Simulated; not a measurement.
# Ti2CO2/Ti2CO2 (MXene multilayer): band gap by G0W0 on PBE, part 2 of 3

Aim: the quasiparticle gap of Ti2CO2/Ti2CO2 (MXene multilayer), starting from PBE.

PBE, then G0W0 on it, plane waves, PAW. Known limits of the many-body steps: not at the basis limit; coarse mesh for a sheet.

So far: Set-up; Relaxing the structure.

### 3. The PBE band structure

Levels along a band path, at the cheap level, show where the edges lie and whether the meshes to come will hold them.

This step: DFT, PBE, plane waves, PAW; PAW set soft_1.

The cell differs from the one that the last finished run ended in (c 50.600 → 45.700 Å).

input.yaml

```yaml
crystal:
  lattice:
    - [3.0123399061, 0.0, 0.0]
    - [-1.506169953, 2.6087628835, 0.0]
    - [0.0, 0.0, 45.7]
  atoms:
    - { symbol: C, position: [0.0, 0.0, 0.4251044445] }
    - { symbol: Ti, position: [0.3333333333, 0.6666666667, 0.4535659011] }
    - { symbol: Ti, position: [0.6666666667, 0.3333333333, 0.3966586647] }
    - { symbol: O, position: [0.6666666667, 0.3333333333, 0.4733208238] }
    - { symbol: O, position: [0.3333333333, 0.6666666667, 0.3766776185] }
    - { symbol: C, position: [0.0, 0.0, 0.5748955555] }
    - { symbol: Ti, position: [0.3333333333, 0.6666666667, 0.6033413353] }
    - { symbol: Ti, position: [0.6666666667, 0.3333333333, 0.5464340989] }
    - { symbol: O, position: [0.6666666667, 0.3333333333, 0.6233223815] }
    - { symbol: O, position: [0.3333333333, 0.6666666667, 0.5266791762] }
  periodic: [true, true, false]
kpoints:
  mp_grid: { grid: [9, 9, 1] }
  band_path:
    path:
      - [0, 0, 0]
      - [0.5, 0, 0]
      - [0.3333333333333, 0.3333333333333, 0]
      - [0, 0, 0]
    npoints: 10
hamiltonian:
  xc: pbe
  pseudopotentials: { kind: paw, paw: { folder: soft_1 } }
scf:
  occupations: { method: fermi_dirac, width: 0.02 }
  n_extra_bands: 7
output:
  eigenvalues: true
  forces: true
  stress: true
  write_density: true
  write_potential: true
  elf: true
  volumetric_format: npy
```

Launch:

```bash
$ dft run input.yaml --threads 3 --pin off --max-ram 92160MiB --backend cuda --events-out ev --progress --plain --runs-dir out --devices 1 --max-vram 13GiB
```

Numbers of over 12 decimals in the logs are rounded to 6 here.

The program printed:

```text
[...]
GPUs: using 1 of 1 available (devices: 1).
[...]
GPU FFT provider: cuFFT
GPU libraries: cuBLAS 13.8.2, cuFFT 12.4.0, cuSOLVER 12.3.4
Crystal: 10 atoms, lattice volume = 359.133 Å³
Basis set: ecut = 420 eV, 6801 PW (Γ), exchange–correlation on 48×48×640 points (8 copies of the dense FFT grid, shifted against one another)
Bands: 47, of which v1, the nominal top of the filled ones, is band 40 counted from 1 (39 counted from 0)
Symmetry: 12 space group operations
[...]
k-points: 12 of 81
[...]
GPU buffer pool allocated for 184320 grid points (all kernels)
[...]
SCF iter   1: F=—  HF=-12795.104337 eV  |F-HF|=—  |Δ(HF+E_count)|=         —  Δρ=1.20e-1  dr2=6.16e1  ethr=3.10e-3  ⟨swp⟩=9.3  Hψ=3123  notcnv=0
[...]
SCF iter  13: F=-12780.786278 eV  HF=-12780.786278 eV  |F-HF|=2.05e-8  |Δ(HF+E_count)|=   1.36e-7  Δρ=1.19e-6  dr2=2.41e-9  ethr=1.25e-10  ⟨swp⟩=28.8  Hψ=6479  notcnv=0
SCF 1 converged in 13 iterations: F = -12780.786278 eV  dr2 = 2.41e-9
[...]
NSCF: frozen V_eff on 31 k-points
WARN: The output density's exchange-correlation potential varies sharply where the density is thin. Do not read a vacuum level from v_tot or v_xc, or from such a field of the output density. On a cell that repeats whose density bears no net charge and no dipole along the vacuum's axis use v_es (v_loc + v_h of the components); under efield.dipole_correction with no amplitude use v_es + v_field, which holds any externa [...]
SCF converged after 13 iterations
Free energy (F): -12780.786278 eV
[...]
Internal energy: -12780.786137 eV  (E = F + TS)
E sigma→0 (E₀):  -12780.786208 eV
Entropy (-TS):   -0.000142 eV (-0.014 meV/atom)
Fermi energy:    -5.733469 eV
[...]
--- Forces (eV/Å), atoms counted from 1 ---
  atom   1  C     -0.00000000     0.00000000    -0.01440774
  atom   2  Ti     0.00000000    -0.00000000    -0.03057622
  atom   3  Ti    -0.00000000     0.00000000    -0.12026961
  atom   4  O      0.00000000    -0.00000000     0.00537598
  atom   5  O     -0.00000000     0.00000000    -0.05253637
  atom   6  C      0.00000000    -0.00000000     0.01440774
  atom   7  Ti     0.00000000    -0.00000000     0.12026961
  atom   8  Ti    -0.00000000     0.00000000     0.03057622
  atom   9  O     -0.00000000    -0.00000000     0.05253637
  atom  10  O     -0.00000000     0.00000000    -0.00537598
  max |Σ_I F_I| component: 3.70e-17 eV/Å
--- 2D stress c σ (N/m, compression-positive) ---
        5.732237      -0.000000       0.000000
       -0.000000       5.732237       0.000000
        0.000000       0.000000       0.000000
  P = ½ c Tr σ = 5.7322 N/m
--- Band table (eV; the first three rows and the last of 12) ---
  k-point 0: bands = [... 36 lower, -5.8484, -5.8484, -5.8295, -5.8295, -5.1883, -5.1883, -5.1781, -5.1781, ... 3 higher]
  k-point 1: bands = [... 36 lower, -6.8852, -6.6482, -6.5300, -6.5062, -5.0550, -4.9991, -4.5961, -4.5661, ... 3 higher]
  k-point 2: bands = [... 36 lower, -7.1758, -7.1572, -7.1015, -7.0502, -5.2661, -5.1522, -4.4165, -4.3979, ... 3 higher]
  k-point 11: bands = [... 36 lower, -8.7591, -8.7591, -8.6279, -8.6279, -4.6629, -4.6580, -4.2255, -4.2255, ... 3 higher]
```

Run time: 7.4 s. Hardware: 1 × NVIDIA H100 80GB HBM3 (shared by 6 runs) with 3 threads of AMD EPYC 7R13 (Zen 3), shared host; peak memory 1.1 GiB; 12 s of CPU time.

Numbers from this step:

```yaml
filled_bands: 40
gap: 0.1884 eV
valence_top_at: Γ
conduction_bottom_at: M
least_direct_gap: 0.6412 eV
cell_height: 45.70 Å
thickness_between_outer_atoms: 11.27 Å
ionisation_potential_top_face: 5.829 eV
electron_affinity_top_face: 5.641 eV
```

The gap is indirect, with the least direct gap 0.45 eV higher.

The electronic bands at the labelled points (eV, zero at the top of the highest nominally filled band):

| point | band 37 | band 38 | band 39 | band 40 | band 41 | band 42 | band 43 | band 44 |
| --- | --- | --- | --- | --- | --- | --- | --- | --- |
| Γ | -0.02 | -0.02 | 0.00 | 0.00 | 0.64 | 0.64 | 0.65 | 0.65 |
| halfway | -1.45 | -1.45 | -1.43 | -1.37 | 0.52 | 0.65 | 1.47 | 1.48 |
| M | -1.96 | -1.84 | -1.55 | -1.53 | 0.19 | 0.42 | 1.52 | 1.69 |
| halfway | -2.51 | -2.49 | -2.25 | -2.12 | 0.81 | 0.94 | 1.57 | 1.67 |
| K | -2.93 | -2.93 | -2.80 | -2.80 | 1.17 | 1.17 | 1.60 | 1.60 |
| halfway | -2.18 | -2.13 | -1.64 | -1.53 | 0.76 | 0.81 | 1.64 | 1.65 |
| Γ | -0.02 | -0.02 | 0.00 | 0.00 | 0.64 | 0.64 | 0.65 | 0.65 |

ELF in the ca plane at fractional y = 0.333, with atoms of Ti and O within 0.2 Å of it. It is the smooth field of the valence electrons, not physical close to the nuclei.

Values, 5 rows by 16 columns, each cell a mean:
```
0.50 0.31 0.26 0.45 0.75 0.14 0.17 0.53 0.30 0.22 0.53 0.74 0.23 0.01 0.00 0.00
0.69 0.35 0.13 0.61 0.67 0.24 0.22 0.70 0.26 0.15 0.63 0.71 0.34 0.02 0.00 0.00
0.51 0.31 0.24 0.45 0.74 0.14 0.19 0.53 0.29 0.21 0.53 0.74 0.23 0.01 0.00 0.00
0.23 0.52 0.42 0.16 0.22 0.12 0.55 0.20 0.59 0.35 0.17 0.23 0.04 0.00 0.00 0.00
0.22 0.53 0.42 0.14 0.20 0.12 0.57 0.19 0.60 0.35 0.14 0.21 0.03 0.00 0.00 0.00
```
Columns run along c (16.0 Å, from fractional 0.39 to 0.74 of the cell), rows up along a (3.0 Å). Atoms in or near the plane, at fractional coordinates: Ti at (0.40, 0.67), O at (0.47, 0.67), Ti at (0.55, 0.67), O at (0.62, 0.67).

Electrostatic potential energy in the ca plane at fractional y = 0.333, with atoms of Ti and O within 0.2 Å of it. With pseudopotentials it is smooth inside the atoms' cores, unlike the true potential.

Ten even steps from '0' (-49 eV) to '9' (0 eV), each cell a mean:
```
99999999999999999863236888877668999986324688
99999999999999999730003789885114999973000478
99999999999999999720002789984002899862000378
99999999999999999740004789886215999973001488
99999999999999999874347888877779999986434788
99999999999999999988788888656789999988878888
99999999999999999988888887645789999988888888
99999999999999999987778888766789999988777888
```
Columns run along c (16.0 Å, from fractional 0.24 to 0.59 of the cell; values clipped at the 3rd and 97th percentile), rows up along a (3.0 Å). Atoms in or near the plane, at fractional coordinates: Ti at (0.40, 0.67), O at (0.47, 0.67), Ti at (0.55, 0.67).

### 4. The quasiparticle correction

G0W0 replaces the xc potential by the self-energy, built once from these orbitals. Only a window of levels is corrected, while the sums run over the empty bands that the input names. This step takes PAW set soft_1 files.

This step: G0W0 on PBE, plane waves, PAW; PAW set soft_1.

input.yaml, the sections that differ from step 3:

```yaml
kpoints:
  mp_grid: { grid: [9, 9, 1] }
scf:
  occupations: { method: fixed }
  convergence: { dr2_threshold: 1.0e-10 }
gw:
  n_empty_bands: 477
  ecut_chi: 70.0
  qp_bands: [v3, c3]
  qp_kpoints: band_edges
  screening: { model: contour_deformation }
# crystal, hamiltonian: as in step 3
# output: removed
```

The program printed:

```text
GPUs: using 1 of 1 available (devices: 1).
[...]
GPU FFT provider: cuFFT
GPU libraries: cuBLAS 13.8.2, cuFFT 12.4.0, cuSOLVER 12.3.4
Crystal: 10 atoms, lattice volume = 359.133 Å³
Basis set: ecut = 420 eV, 6801 PW (Γ)
Bands: 50, of which v1, the nominal top of the filled ones, is band 40 counted from 1 (39 counted from 0)
Symmetry: 12 space group operations
[...]
k-points: 12 of 81
[...]
GPU buffer pool allocated for 184320 grid points (all kernels)
[...]
SCF iter   1: F=—  HF=-12795.099329 eV  |F-HF|=—  |Δ(HF+E_count)|=         —  Δρ=1.20e-1  dr2=6.15e1  ethr=3.10e-3  ⟨swp⟩=6.0  Hψ=2998  notcnv=0  defer=94
[...]
SCF iter  19: F=-12780.786489 eV  HF=-12780.786489 eV  |F-HF|=5.82e-11  |Δ(HF+E_count)|=  3.35e-10  Δρ=5.23e-8  dr2=8.17e-12  ethr=1.00e-12  ⟨swp⟩=3.0  Hψ=1204  notcnv=0
SCF 1 converged in 19 iterations: F = -12780.786489 eV  dr2 = 8.17e-12
[...]
the band table was solved once the SCF had ended and its energy, with any forces and stress, was formed, with the checks that follow a solve (3039 applications of the Hamiltonian). They found nothing against the state; the energy, forces and stress were not computed again (output.eigenvalues in the input reference)
[...]
G₀W₀ screening: q 1/12
[... further progress lines ...]
[...]
SCF converged after 19 iterations
Free energy (F): -12780.786489 eV
[...]
Internal energy: -12780.786489 eV  (E = F + TS)
E sigma→0 (E₀):  -12780.786489 eV
Fermi energy:    -5.829173 eV
[...]
--- Band table (eV; the first three rows and the last of 12) ---
  k-point 0: bands = [... 36 lower, -5.8480, -5.8480, -5.8292, -5.8292, -5.1881, -5.1881, -5.1779, -5.1779, ... 6 higher]
  k-point 1: bands = [... 36 lower, -6.8849, -6.6480, -6.5297, -6.5059, -5.0548, -4.9989, -4.5960, -4.5659, ... 6 higher]
  k-point 2: bands = [... 36 lower, -7.1755, -7.1569, -7.1012, -7.0499, -5.2659, -5.1520, -4.4164, -4.3978, ... 6 higher]
  k-point 11: bands = [... 36 lower, -8.7589, -8.7589, -8.6277, -8.6277, -4.6628, -4.6578, -4.2253, -4.2253, ... 6 higher]
--- G₀W₀: contour deformation, 8 samples at zero and on the imaginary axis and 3 off it, 81 q-points, 477 empty bands' worth ---
  eigenvalues of the whole cell's RPA ε∞ on this k-mesh (on a slab, of 1 + 4πα/V) = 1.2353, 10.5071, 10.5071; static W/v taken at q = 0 is 0.251845
  bands read: the sum over 517 bands ends inside a degenerate multiplet in 1 slot, whose members it reads at an even weight; the widest, k=0: bands 517 to 518 (counted from 1) at 1/2 each
  gw.qp_kpoints: band_edges: 10 of 12 stored k-points solved, in 1 pass; an edge of the gap read off the rows below is read off those points alone
    valence top: of the k-points left out ik 9 came nearest to being solved in a further pass, in band 40 (counted from 1, as in the quasiparticle table): it holds the edge there only if its correction is more favourable than any solved in that band by at least 2.094 eV; those differ by 0.306 eV
    conduction bottom: of the k-points left out ik 9 came nearest to being solved in a further pass, in band 41 (counted from 1, as in the quasiparticle table): it holds the edge there only if its correction is more favourable than any solved in that band by at least 0.669 eV; those differ by 0.138 eV
  `?` marks the rows in doubt; gw_qp.tsv's column doubts and the gw_qp event give each row's grounds
    ik  band        ε_KS         Σx   Σc(E_QP)       V_xc       Z   E_QP_lin       E_QP  E_QP is
     0    38     -5.8480   -19.2871     1.2354   -18.4027  0.6760    -5.5054    -5.4971  root
     0    39     -5.8292   -19.3164     1.2390   -18.4306  0.6765    -5.4843    -5.4760  root
     0    40     -5.8292   -19.3164     1.2390   -18.4306  0.6765    -5.4843    -5.4760  root
     0    41     -5.1881   -13.9924    -5.9348   -21.1599  0.6499    -4.0441    -3.9554  root
     0    42     -5.1881   -13.9924    -5.9348   -21.1599  0.6499    -4.0441    -3.9554  root
     0    43     -5.1779   -14.0136    -5.9413   -21.1891  0.6494    -4.0322    -3.9438  root
     1    38     -6.6480   -20.8157     2.6422   -18.3539  0.6692    -6.4703    -6.4677  root
     1    39     -6.5297   -18.6574     0.5688   -18.5224  0.6677    -6.1081    -6.0959  root
     1    40     -6.5059   -18.6924     0.5604   -18.5697  0.6684    -6.0803    -6.0680  root
     1    41     -5.0548   -13.8587    -5.7974   -20.8355  0.6483    -3.9728    -3.8755  root
     1    42     -4.9989   -14.0283    -5.7462   -20.9534  0.6456    -3.9186    -3.8200  root
     1    43     -4.5960   -14.1123    -6.0324   -21.3402  0.6347    -3.4998    -3.4005  root
     2    38     -7.1569   -18.8144     1.1203   -18.0527  0.6620    -6.8078    -6.7983  root
     2    39     -7.1012   -20.8799     2.4597   -18.6548  0.6600    -6.8714    -6.8666  root
     2    40     -7.0499   -21.0355     2.5325   -18.7337  0.6620    -6.8238    -6.8193  root
     2    41     -5.2659   -14.0375    -5.2292   -20.3973  0.6541    -4.2497    -4.1352  root ?
     2    42     -5.1520   -14.3582    -5.1908   -20.6869  0.6483    -4.1302    -4.0142  root ?
     2    43     -4.4164   -13.7594    -6.9873   -22.0219  0.6293    -3.2073    -3.1412  root
     3    38     -7.5992   -20.7047     2.5808   -18.3388  0.6563    -7.3881    -7.3842  root
     3    39     -7.4235   -19.0135     1.6125   -17.6786  0.6613    -7.1521    -7.1458  root
     3    40     -7.4092   -19.0606     1.6221   -17.7163  0.6625    -7.1373    -7.1314  root
     3    41     -5.4652   -14.0036    -4.8593   -19.9580  0.6594    -4.5076    -4.3701  root ?
     3    42     -5.2815   -14.4403    -4.8672   -20.4113  0.6494    -4.3104    -4.1776  root ?
     3    43     -4.1213   -13.6833    -7.2051   -22.1511  0.6226    -2.9217    -2.8587  root
     4    38     -7.6784   -20.7638     2.8731   -18.0355  0.6590    -7.5354    -7.5335  root
     4    39     -7.3958   -19.3442     1.9867   -17.5719  0.6642    -7.1850    -7.1814  root
     4    40     -7.3785   -19.4189     2.0113   -17.6209  0.6647    -7.1689    -7.1652  root
     4    41     -5.6218   -13.9698    -4.5918   -19.7064  0.6628    -4.6962    -4.4770  root ?
     4    42     -5.3963   -14.4499    -4.6858   -20.2234  0.6506    -4.4543    -4.3085  root ?
     4    43     -4.2781   -13.4192    -7.0235   -21.6739  0.6250    -3.1221    -3.0468  root
     5    38     -7.3031   -18.6554     0.9991   -18.0323  0.6592    -6.9377    -6.9271  root
     5    39     -6.8793   -21.1586     2.7227   -18.6289  0.6644    -6.6892    -6.6863  root
     5    40     -6.8499   -21.3278     2.7002   -18.8480  0.6636    -6.6336    -6.6296  root
     5    41     -5.1120   -13.6643    -6.0432   -20.9095  0.6477    -3.9987    -3.9100  root
     5    42     -5.0790   -13.7402    -6.0567   -21.0031  0.6458    -3.9611    -3.8728  root
     5    43     -4.4404   -13.8083    -6.3157   -21.3255  0.6317    -3.3345    -3.2389  root
     6    38     -7.8139   -19.0604     1.6551   -17.7031  0.6517    -7.5234    -7.5160  root
     6    39     -7.5032   -21.0608     2.7277   -18.5426  0.6521    -7.2980    -7.2937  root
     6    40     -7.3961   -21.2174     2.7165   -18.7181  0.6577    -7.1829    -7.1788  root
     6    41     -5.1390   -13.7667    -5.6620   -20.5880  0.6496    -4.0818    -3.9797  root ?
     6    42     -5.0554   -13.9734    -5.7073   -20.8519  0.6447    -3.9846    -3.8841  root ?
     6    43     -4.2285   -13.9026    -6.8134   -21.9720  0.6277    -3.0473    -2.9725  root
     7    38     -7.9392   -19.7268     2.2660   -17.6744  0.6507    -7.7298    -7.7257  root
     7    39     -7.8764   -20.5318     2.7101   -17.9958  0.6497    -7.7054    -7.7023  root
     7    40     -7.7615   -21.0393     2.8901   -18.3164  0.6567    -7.5969    -7.5943  root
     7    41     -5.2183   -13.6974    -5.3209   -20.1278  0.6534    -4.2228    -4.1089  root ?
     7    42     -5.0636   -14.0424    -5.3862   -20.5569  0.6438    -4.0515    -3.9354  root ?
     7    43     -4.1971   -13.5656    -7.0557   -21.8622  0.6288    -3.0164    -2.9562  root
     8    38     -7.9106   -19.8942     2.4356   -17.6392  0.6521    -7.7328    -7.7299  root
     8    39     -7.8844   -20.7151     2.9423   -17.8973  0.6508    -7.7616    -7.7599  root
     8    40     -7.7715   -21.2483     3.0902   -18.2901  0.6584    -7.6409    -7.6394  root
     8    41     -5.2619   -13.7250    -5.2024   -20.0288  0.6551    -4.2806    -4.1605  root ?
     8    42     -5.0853   -14.0960    -5.2821   -20.4982  0.6441    -4.0859    -3.9653  root ?
     8    43     -4.2917   -13.4323    -7.0866   -21.7616  0.6374    -3.0938    -3.0489  root
    10    38     -8.5611   -21.6382     3.3165   -18.5156  0.6334    -8.3712    -8.3673  root
    10    39     -8.3612   -21.1955     3.2135   -18.1166  0.6395    -8.2288    -8.2266  root
    10    40     -8.2179   -21.7747     3.3154   -18.6063  0.6485    -8.0728    -8.0710  root
    10    41     -4.8374   -13.4924    -6.2507   -20.9367  0.6417    -3.7292    -3.6438  root
    10    42     -4.7740   -13.6649    -6.3003   -21.1684  0.6375    -3.6540    -3.5707  root
    10    43     -4.2307   -13.3825    -7.2055   -21.8426  0.6283    -3.0415    -2.9761  root
```

Wall time 72 s (1 × NVIDIA H100 80GB HBM3 (shared by 6 runs) with 3 threads); peak memory 2.6 GiB.

This step gave:

| Item | Value |
| --- | --- |
| bands summed | 517 |
| plane waves in the screening matrix | 459 |
| q-points in the mesh | 81 |
| G0W0 gap on the mesh | 0.9990 eV |
| k of the valence top | 0, 0, 0 |
| k of the conduction bottom | 0, 0.4444, 0 |
| starting gap on the mesh | 0.2074 eV |
| Z at the valence top | 0.6765 |
| Z at the conduction bottom | 0.6628 |
| least direct G0W0 gap on the computed points | 1.521 eV |

The gap on the mesh goes from 0.21 eV to 1.00 eV, a correction of +0.79 eV. The program marks an edge row as in doubt. Between the two edge states, bare exchange in place of the xc potential would open the gap by 6.62 eV, and correlation takes back 5.83 eV.

Limits: finite bands, cutoff and mesh; coarse mesh for a sheet. v1 is the top filled band, c1 the lowest empty one. Levels before and after the correction, in eV, zero at the valence-band top of each column:

|  | conduction bottom | valence top |
| --- | --- | --- |
| Kohn-Sham | 0.21 | 0.00 |
| G0W0 | 1.00 | 0.00 |

|  | level | occupation | energy (eV) |
| --- | --- | --- | --- |
| Kohn-Sham | Γ v3 | 2 | -0.019 |
| Kohn-Sham | Γ v2-v1 | 2 | 0.000 |
| Kohn-Sham | Γ c1-c2 | 0 | 0.641 |
| Kohn-Sham | Γ c3 | 0 | 0.651 |
| Kohn-Sham | (0 0.444 0) v3 | 2 | -1.849 |
| Kohn-Sham | (0 0.444 0) v2 | 2 | -1.567 |
| Kohn-Sham | (0 0.444 0) v1 | 2 | -1.549 |
| Kohn-Sham | (0 0.444 0) c1 | 0 | 0.207 |
| Kohn-Sham | (0 0.444 0) c2 | 0 | 0.433 |
| Kohn-Sham | (0 0.444 0) c3 | 0 | 1.551 |
| G0W0 | Γ v3 | 2 | -0.021 |
| G0W0 | Γ v2-v1 | 2 | 0.000 |
| G0W0 | Γ c1-c2 | 0 | 1.521 |
| G0W0 | Γ c3 | 0 | 1.532 |
| G0W0 | (0 0.444 0) v3 | 2 | -2.058 |
| G0W0 | (0 0.444 0) v2 | 2 | -1.705 |
| G0W0 | (0 0.444 0) v1 | 2 | -1.689 |
| G0W0 | (0 0.444 0) c1 | 0 | 0.999 |
| G0W0 | (0 0.444 0) c2 | 0 | 1.167 |
| G0W0 | (0 0.444 0) c3 | 0 | 2.429 |

How the two edges are built up, in eV (the quasiparticle level is the starting level plus Σx plus Σc less Vxc):

| run | edge | start | Σx | Σc | Vxc | Z | QP |
| --- | --- | --- | --- | --- | --- | --- | --- |
| G0W0 | valence top | -5.83 | -19.32 | 1.24 | -18.43 | 0.68 | -5.48 |
| G0W0 | conduction bottom | -5.62 | -13.97 | -4.59 | -19.71 | 0.66 | -4.48 |

The mesh misses an edge: the PBE gap is 0.21 eV on it and 0.19 eV over path and its own mesh together. Taking the shift of +0.79 eV as rigid gives 0.98 eV for the zone.

(Part 2 of 3 ends here.)

[Paths, hosts, dates, memory and timing lines, banners, echoed tables and standing remarks are left out of the program output.]

[Logs are printed without paths, hosts, clocks, repeated set-up lines and the standing remarks that a program may print on its own settings, such as how far it seeks lower states.]

[Runs of the session that timed out or met a known fault of the program may be left out.]

[Cells called generated may have been cut or substituted from an entry of the Crystallography Open Database or the Materials Project.]

[Hosts, paths, dates, database ids (printed as entryN), source tags and the programs' standing remarks are cut or masked in the printed files.]
